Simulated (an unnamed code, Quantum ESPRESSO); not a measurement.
# STM maps of Al(111), 3 layers, 2×2 cell, Se on a fcc site, part 3 of 4

Wanted: constant-height and constant-current maps of Al(111), 3 layers, 2×2 cell, Se on a fcc site.

Quantum ESPRESSO 7.5; plane-wave DFT, PBE, GBRV ultrasoft pseudopotentials; geometry and cross-check by the unnamed code with PAW datasets.

So far. Step 2 (Relaxation with the unnamed code): The relaxation lowers the energy by 17 meV an atom. Held were the atoms numbered 1, 2, 3 and 4; the forces quoted are those on the free ones. Step 4 (Potential by pp.x): The vacuum slopes by 33 meV/Å, alike on both sides: the field of the images of an uncorrected polar slab, so these levels are no clean work functions.

## 5. Non-self-consistent run on a denser mesh

An energy window needs more k-points and empty bands than the ground state, and tightly converged tails in the vacuum.

Contents of nscf.in:

```
&control
  prefix = 'nscf'
  outdir = './out'
  pseudo_dir = './pseudo'
  calculation = 'nscf'
/
&system
  ibrav = 0
  nat = 13
  ntyp = 2
  ecutwfc = 40
  ecutrho = 200
  occupations = 'smearing'
  smearing = 'gaussian'
  degauss = 0.01
  nbnd = 34
/
&electrons
  conv_thr = 1e-09
  mixing_beta = 0.4
  electron_maxstep = 120
  mixing_mode = 'local-TF'
  diago_full_acc = .true.
/
ATOMIC_SPECIES
  Al  26.9815  al_pbe_v1.uspp.F.UPF
  Se  78.9710  se_pbe_v1.uspp.F.UPF
CELL_PARAMETERS angstrom
  5.72756492758477 0.00000000000000 0.00000000000000
  2.86378246379238 4.96021672911319 0.00000000000000
  0.00000000000000 0.00000000000000 21.67653718040000
ATOMIC_POSITIONS crystal
  Al  0.166666666667 0.166666666667 0.345996223400
  Al  0.166666666667 0.666666666667 0.345996223400
  Al  0.666666666667 0.166666666667 0.345996223400
  Al  0.666666666667 0.666666666667 0.345996223400
  Al  0.332591937106 0.332591937106 0.454950334372
  Al  0.332591937106 0.834816125789 0.454950334372
  Al  0.834816125789 0.332591937106 0.454950334372
  Al  0.833333333333 0.833333333333 0.450437341385
  Al  -0.008934810923 -0.008934810923 0.561268227084
  Al  -0.008934810923 0.517869621847 0.561268227084
  Al  0.517869621847 -0.008934810923 0.561268227084
  Al  0.500000000000 0.500000000000 0.555532485306
  Se  0.166666666667 0.166666666667 0.643336230970
K_POINTS automatic
  12 12 1 0 0 0
```

Run with:

```console
$ cp -r out/scf.save out/nscf.save
$ cp out/scf.xml out/nscf.xml
$ OMP_NUM_THREADS=1 mpirun -n 4 pw.x -nk 1 -in nscf.in > nscf.out
```

What it wrote:

```text
[banner, memory and clock lines left out]
Program PWSCF v.7.5 starts
[citation notice left out]

[...]
Message from routine setup:
[...]
bravais-lattice index     =            0
     lattice parameter (alat)  =      10.8235  a.u.
     unit-cell volume          =    4155.8243 (a.u.)^3
     number of atoms/cell      =           13
     number of atomic types    =            2
     number of electrons       =        42.00
     number of Kohn-Sham states=           34
     kinetic-energy cutoff     =      40.0000  Ry
     charge density cutoff     =     200.0000  Ry
     Exchange-correlation= SLA  PW   PBE  PBE
                           (   1   4   3   4   0   0   0)

[...]
PseudoPot. # 1 for Al read from file:
     ./pseudo/al_pbe_v1.uspp.F.UPF
     Pseudo is Ultrasoft + core correction, Zval =  3.0
     Generated by new atomic code, or converted to UPF format
     Using radial grid of  893 points,  3 beta functions with:
                l(1) =   0
                l(2) =   1
                l(3) =   2
     Q(r) pseudized with  8 coefficients,  rinner =    0.900   0.900   0.900
                                                       0.900   0.900

     PseudoPot. # 2 for Se read from file:
     ./pseudo/se_pbe_v1.uspp.F.UPF
     Pseudo is Ultrasoft + core correction, Zval =  6.0
     Generated by new atomic code, or converted to UPF format
     Using radial grid of  877 points,  6 beta functions with:
                l(1) =   0
                l(2) =   0
                l(3) =   1
                l(4) =   1
                l(5) =   2
                l(6) =   2
     Q(r) pseudized with  8 coefficients,  rinner =    1.300   1.300   1.300
                                                       1.300   1.300

     atomic species   valence    mass     pseudopotential
     Al                3.00    26.98150     Al( 1.00)
     Se                6.00    78.97100     Se( 1.00)

      6 Sym. Ops. (no inversion) found ( 4 have fractional translation)

[...]
number of k points=    19  Gaussian smearing, width (Ry)=  0.0100
[...]
Dense  grid:   198719 G-vectors     FFT dimensions: (  50,  50, 192)

     Smooth grid:   142041 G-vectors     FFT dimensions: (  48,  48, 180)

     The potential is recalculated from file :
     ./out/nscf.save/charge-density

     negative rho (up, down):  6.892E-04 0.000E+00
     Starting wfcs are   52 randomized atomic wfcs

     Band Structure Calculation
     Davidson diagonalization with overlap
     c_bands:  1 eigenvalues not converged
     c_bands:  1 eigenvalues not converged

     ethr =  2.38E-12,  avg # of iterations = 95.2

     End of band structure calculation

          k = 0.0000 0.0000 0.0000 ( 17687 PWs)   bands (ev):

   -13.4130 -10.3393  -8.5881  -5.9338  -4.7803  -4.7803  -4.7343  -4.6171
    -4.5576  -4.5576  -3.8080  -3.8080  -3.7289  -3.1243  -2.8785  -2.8785
    -2.7055  -2.1777  -2.1777  -1.3079  -0.2809  -0.2809  -0.2074   0.6716
     0.8531   0.8531   1.4559   2.5782   2.5782   2.6812   3.4837   3.8206
     3.9028   3.9028

          k = 0.0000 0.0962 0.0000 ( 17695 PWs)   bands (ev):

   -13.4093 -10.2998  -8.5525  -5.9132  -5.5290  -5.0878  -5.0734  -4.3576
    -4.2864  -4.2215  -3.8086  -3.7802  -3.6359  -3.2112  -2.8206  -2.7455
    -2.4675  -2.0902  -2.0824  -1.1405  -0.7352  -0.2842   0.2803   0.6173
     0.8861   0.9401   1.7340   2.0335   2.5788   3.2143   3.5171   3.6248
     3.9449   4.1625

[...]
the Fermi energy is     0.1948 ev
     (compare with:     0.1706 eV, computed in scf)

[...]
```

Numbers from this step:

* Fermi energy: 0.1948 eV

By routine:

```csv
routine,calls
PWSCF,1
electrons,1
c_bands,1
cegterg,98
h_psi,1926
vloc_psi,1926
fftw,78412
h_psi:calbec,1926
calbec,1926
add_vuspsi,1926
s_psi,1926
cdiaghg,1828
g_psi,1809
init_run,1
```

## 6. Image for the window -0.5 to 0 eV

plot_num = 10 sums |ψ|² between emin and emax. In the Tersoff-Hamann picture the current is taken as proportional to this sum, best at low bias; filled states show at negative sample bias.

Contents of ildos0.in:

```
&inputpp
  prefix = 'nscf'
  outdir = './out'
  filplot = 'ildos0.dat'
  plot_num = 10
  emin = -0.3052
  emax = 0.1948
/
```

Run with:

```console
$ OMP_NUM_THREADS=1 mpirun -n 4 pp.x -in ildos0.in > ildos0.out
```

What it wrote:

```text
[banner, memory and clock lines left out]
Program POST-PROC v.7.5 starts

          URL

     ./out/nscf.save/

     IMPORTANT: XC functional enforced from input :
     Exchange-correlation= PBE
                           (   1   4   3   4   0   0   0)
     Any further DFT definition will be discarded
     Please, verify this is what you really want

     negative rho (up, down):  6.892E-04 0.000E+00

     Calling punch_plot, plot_num =  10
     Writing data to file  ildos0.dat
     Message from routine chdens:
     namelist plot not found or invalid, exiting
```

Read from the output:

| Quantity | Value |
| --- | --- |
| corrugation, -0.5 to 0 eV, current set at 2.5 Å | 1.466 Å |
| decay constant κ of the states from -0.5 to 0 eV (the density falls as exp(−2κz)) | 1.157 Å⁻¹ |

Window -0.5 to 0 eV. The planar mean of the window's density by height over the top atom:

```
height over the top atom (Å)  planar mean of the window's density (e/Å³)
                        1.50                                      4.4e-4
                        1.70                                      2.8e-4
                        1.90                                      1.8e-4
                        2.10                                      1.1e-4
                        2.30                                      7.1e-5
                        2.50                                      4.5e-5
                        2.70                                      2.8e-5
                        2.90                                      1.8e-5
                        3.10                                      1.1e-5
                        3.30                                      6.9e-6
                        3.50                                      4.4e-6
                        3.70                                      2.8e-6
                        3.90                                      1.8e-6
                        4.10                                      1.2e-6
                        4.30                                      6.9e-7
                        4.50                                      3.7e-7
                        4.70                                      2.0e-7
                        4.90                                      1.5e-7
```

Density over a1 and a2. Window -0.5 to 0 eV about the Fermi level; constant height, 2.5 Å over the top atom.

Ten even steps from '_' (0.09 × 1e-4 e/Å³) to '@' (1.69 × 1e-4 e/Å³):
```
..::--====++++++++++==--::::....________________..
....::::--==========----::::..____________________
__....::::------------::::....____________________
______....::::::::::::::::....____________________
________........::::........______________________
____________..............________________________
__________________________________________________
__________________________________________________
__________________________________________________
________________________________________________..
........__________________________________........
::::........____________________________......::::
::::::::::......______________________....::::::::
--==------::::....____________________....::::----
==++++====--::::....__________________....::----==
++******++====--::....________________..::::--==++
**########**++==--::....______________..::::--==++
####%%%%%%##**++==--::....____________....::--==++
##%%@@@@@@%%##**++==::::..____________....::--==++
**%%@@@@@@@@%%##**==--::....____________..::--==++
**##%%@@@@@@@@%%##++==--::..____________....::--==
++**%%@@@@@@@@%%##**==--::....____________..::::==
==++##%%%%@@@@%%##**++--::....______________..::--
--==++**##%%%%####**++==::::..______________....::
::--==++****####**++==--::::..________________....
```
Columns: a1 from 0 to 0.96; rows upwards: a2 from 0 to 0.96.

Tip height over the top atom over a1 and a2. Window -0.5 to 0 eV about the Fermi level; constant current, set by the mean density at 2.5 Å.

Ten even steps from '_' (1.54 Å) to '@' (3.00 Å):
```
****##%%%%%%%%%%%%%%%%####**++==--..______..::--==
==++**####%%%%%%%%%%####****++==--....______..::--
--==++****##############****++==--....________..::
::--==++++****######******++==--::..____________..
..::----==++++**********++++==--::..______________
__....::--====++++++++++====----::....____________
........::------==========----::::......____....__
..........::::::----------::::::..................
::::::::::....::::::::::::::::......::::::::------
====----::::......................::::------======
++++======--::::................::::----====++++++
******++++====--::........__....::::--==++++******
######****++++==--::............::--====++******##
%%########****++==--::::........::--==++****######
%%%%%%%%%%####**++==--::........::--==++****####%%
%%%%@@%%%%%%####**++==--::......::--==++**####%%%%
@@@@@@@@@@%%%%%%##**++==--::....::--==++**####%%%%
@@@@@@@@@@@@@@%%%%##**++==--::..::::--++**####%%%%
@@@@@@@@@@@@@@@@%%####**++==::....::--==++**##%%%%
@@@@@@@@@@@@@@@@%%%%##**++==--::..::--==++**##%%%%
%%@@@@@@@@@@@@@@@@%%%%##**++==::::..::--==++**##%%
%%@@@@@@@@@@@@@@@@%%%%##**++==--::....::--++**##%%
%%%%@@@@@@@@@@@@@@@@%%####**==--::......--==++**##
##%%%%@@@@@@@@@@@@%%%%####**++==::......::--==++**
**##%%%%%%@@@@@@@@%%%%%%##**++==::....__..::--==**
```
Columns: a1 from 0 to 0.96; rows upwards: a2 from 0 to 0.96.

Density of the states in the window in the ca plane at fractional y = 0.167, with atoms of Al and Se within 0.2 Å of it.

Ten steps, logarithmic in the rise over the least value, from '0' (0.00 × 1e-2 Å⁻³) to '9' (4.33 × 1e-2 Å⁻³), each cell a mean:
```
12356777667777677777544555542100000000000000
13456777767777777777765443321100000000000000
23467877777777766677776432211000000000000000
23578866666677666667776532100000000000000000
24578799466666665567776532100000000000000000
24578777566666665567776532100000000000000000
23567876776777766677776432110000000000000000
13467777767777766777765433221000000000000000
12456777667777677777654444432100000000000000
12356777777777767776544666643210000000000000
12356766677777666665446777764210000000000000
12456677577777666654357787665310000000000000
12456588567776666654357798665310000000000000
12456665677777666665347776764310000000000000
12356777777777766766445777654210000000000000
```
Columns run along c (16.0 Å, from fractional 0.23 to 0.97 of the cell), rows up along a (5.7 Å). Atoms in or near the plane, at fractional coordinates: Al at (0.35, 0.17), Al at (0.35, 0.67), Se at (0.64, 0.17).

Shared out to the nearest atoms, the density of the states in the window (by size) has 94 % on Al; its largest share on one atom is 10 % (Al2), and it takes 10 of the 13 atoms to pass 80 %.

## 7. Image for the window 0 to 0.5 eV

Contents of ildos1.in:

```
&inputpp
  prefix = 'nscf'
  outdir = './out'
  filplot = 'ildos1.dat'
  plot_num = 10
  emin = 0.1948
  emax = 0.6948
/
```

Run with:

```console
$ OMP_NUM_THREADS=1 mpirun -n 4 pp.x -in ildos1.in > ildos1.out
```

Read from the output:

| Property | Result |
| --- | --- |
| corrugation, 0 to 0.5 eV, current set at 3.5 Å | 1.424 Å |
| decay constant κ of the states from 0 to 0.5 eV (the density falls as exp(−2κz)) | 1.106 Å⁻¹ |

Window 0 to 0.5 eV. Table of planar mean of the window's density by height over the top atom:

```
height over the top atom (Å)  planar mean of the window's density (e/Å³)
                        1.50                                      5.6e-4
                        1.70                                      3.7e-4
                        1.90                                      2.4e-4
                        2.10                                      1.5e-4
                        2.30                                      9.9e-5
                        2.50                                      6.4e-5
                        2.70                                      4.1e-5
                        2.90                                      2.7e-5
                        3.10                                      1.7e-5
                        3.30                                      1.1e-5
                        3.50                                      7.0e-6
                        3.70                                      4.5e-6
                        3.90                                      3.0e-6
                        4.10                                      1.9e-6
                        4.30                                      1.2e-6
                        4.50                                      7.2e-7
                        4.70                                      4.3e-7
                        4.90                                      3.0e-7
```

Density over a1 and a2. Window 0 to 0.5 eV about the Fermi level; constant height, 2.5 Å over the top atom.

Ten even steps from '0' (0.09 × 1e-4 e/Å³) to '9' (3.00 × 1e-4 e/Å³):
```
1123445554332110000000000
0112233443322110000000000
0011222232221100000000000
0000111222111100000000000
0000001111111000000000000
0000000000000000000000000
0000000000000000000000000
0000000000000000000000000
0000000000000000000000000
0000000000000000000000000
1100000000000000000000011
1111100000000000000001111
2221110000000000000011122
3332211100000000000011223
4444322110000000000011233
5555443211000000000012234
6676654321100000000012345
6788775432110000000012245
6789987543210000000011235
6789998754211000000001234
5789999764321100000001224
4678999865421100000000123
3467888875432100000000112
2346777765432110000000011
1234566665432110000000001
```
Columns: a1 from 0 to 0.96; rows upwards: a2 from 0 to 0.96.

Density over a1 and a2. Window 0 to 0.5 eV about the Fermi level; constant height, 3.5 Å over the top atom.

Ten even steps from '0' (0.00 × 1e-5 e/Å³) to '9' (2.31 × 1e-5 e/Å³):
```
2344556665543222211101112
1233345554433222110010101
1222344444443221110000011
0112223233232211110001001
1011222322322111101110010
1111212221231220111110001
1010111211111210101110001
0010111101111010110101111
1101011111110110111111112
2111111100111010000011122
1212211111100011111211222
2333121201000000102212222
3333222120101001011122333
4543433321100001111323434
5655543221111011111232445
6657554322110110111123445
6788666442222010101223456
8889876643231211112232456
7899887664332111111223456
7899998765432211111122445
6799998865542121011222335
5788999987533321100112234
5678999885543311011111234
4467788876653321100101223
4455677866543212101110112
```
Columns: a1 from 0 to 0.96; rows upwards: a2 from 0 to 0.96.

Tip height over the top atom over a1 and a2. Window 0 to 0.5 eV about the Fermi level; constant current, set by the mean density at 3.5 Å.

Ten even steps from '0' (2.73 Å) to '9' (4.11 Å):
```
5667777777766543310221334
4456777777766543211111133
3455566666665553310100113
2244456665666443320000011
1233445555654443321020012
0123243444554332311200112
1122232233333322212110010
1212322222223221111122111
2332211121111111112333323
3432211120001011112233333
4444332110100101122344544
5655443221000010123344555
5666544432101001133446566
7677665543210000123556666
7777676654321010123566677
7887776655432100123455677
8788887665543212223456677
8879888766654211122456677
7988888876654321122356677
8888898887764431123445677
8889988887665432232244577
7888988987776542222334567
7778888788776543312234556
6878889878766644321122446
6677887887775543211012345
```
Columns: a1 from 0 to 0.96; rows upwards: a2 from 0 to 0.96.

## 8. States from -1.5 to 0 eV

Contents of ildos2.in:

```
&inputpp
  prefix = 'nscf'
  outdir = './out'
  filplot = 'ildos2.dat'
  plot_num = 10
  emin = -1.3052
  emax = 0.1948
/
```

Run with:

```console
$ OMP_NUM_THREADS=1 mpirun -n 4 pp.x -in ildos2.in > ildos2.out
```

This step gave:

```
decay constant κ of the states from -1.5 to 0 eV (the density falls as exp(−2κz)) : 1.211 Å⁻¹
```

Window -1.5 to 0 eV. The planar mean of the window's density by height over the top atom:

| height over the top atom (Å) | planar mean of the window's density (e/Å³) |
| --- | --- |
| 1.50 | 0.00146 |
| 1.70 | 9.1e-4 |
| 1.90 | 5.7e-4 |
| 2.10 | 3.5e-4 |
| 2.30 | 2.2e-4 |
| 2.50 | 1.4e-4 |
| 2.70 | 8.4e-5 |
| 2.90 | 5.2e-5 |
| 3.10 | 3.2e-5 |
| 3.30 | 1.9e-5 |
| 3.50 | 1.2e-5 |
| 3.70 | 7.5e-6 |
| 3.90 | 4.7e-6 |
| 4.10 | 3.0e-6 |
| 4.30 | 1.7e-6 |
| 4.50 | 9.2e-7 |
| 4.70 | 4.8e-7 |
| 4.90 | 3.4e-7 |

Density over a1 and a2. Window -1.5 to 0 eV about the Fermi level; constant height, 2.5 Å over the top atom.

Ten even steps from '_' (0.22 × 1e-4 e/Å³) to '@' (5.35 × 1e-4 e/Å³):
```
..::--====++++++++++==--::::....________________..
....::::--==========----::....____________________
__....::::::----------::::....____________________
______......::::::::::::......____________________
__________........::........______________________
____________..............________________________
__________________________________________________
__________________________________________________
__________________________________________________
________________________________________________..
........__________________________________........
::..........____________________________........::
::::::::::......______________________......::::::
--------::::......____________________....::::----
==++++====--::::....__________________....::----==
++****++++==----::....________________..::::--==++
**######****++==::::....______________....::--==++
####%%%%%%##**++==--::....____________....::--==++
##%%@@@@@@%%##**++--::....____________....::--==++
**%%@@@@@@@@%%##**==--::....____________....::==++
**##%%@@@@@@@@%%**++==::::..______________..::--==
++**%%@@@@@@@@%%##++==--::....____________..::::==
==++##%%%%@@@@%%##**++--::....______________..::--
--==++**##%%%%####**++--::....______________....::
::--==++****####**++==--::::..________________....
```
Columns: a1 from 0 to 0.96; rows upwards: a2 from 0 to 0.96.

[end of part 3 of 4]

[Logs are printed without paths, hosts, clocks, repeated set-up lines and the standing remarks that a program may print on its own settings, such as how far it seeks lower states.]

[Hosts, paths, dates, database ids (printed as entryN), source tags and the programs' standing remarks are cut or masked in the printed files.]

[Maps of the electrostatic potential energy from the unnamed code leave out the sawtooth potential of an applied field or a dipole correction, so their vacuum need not be flat; planar profiles and work functions include it.]
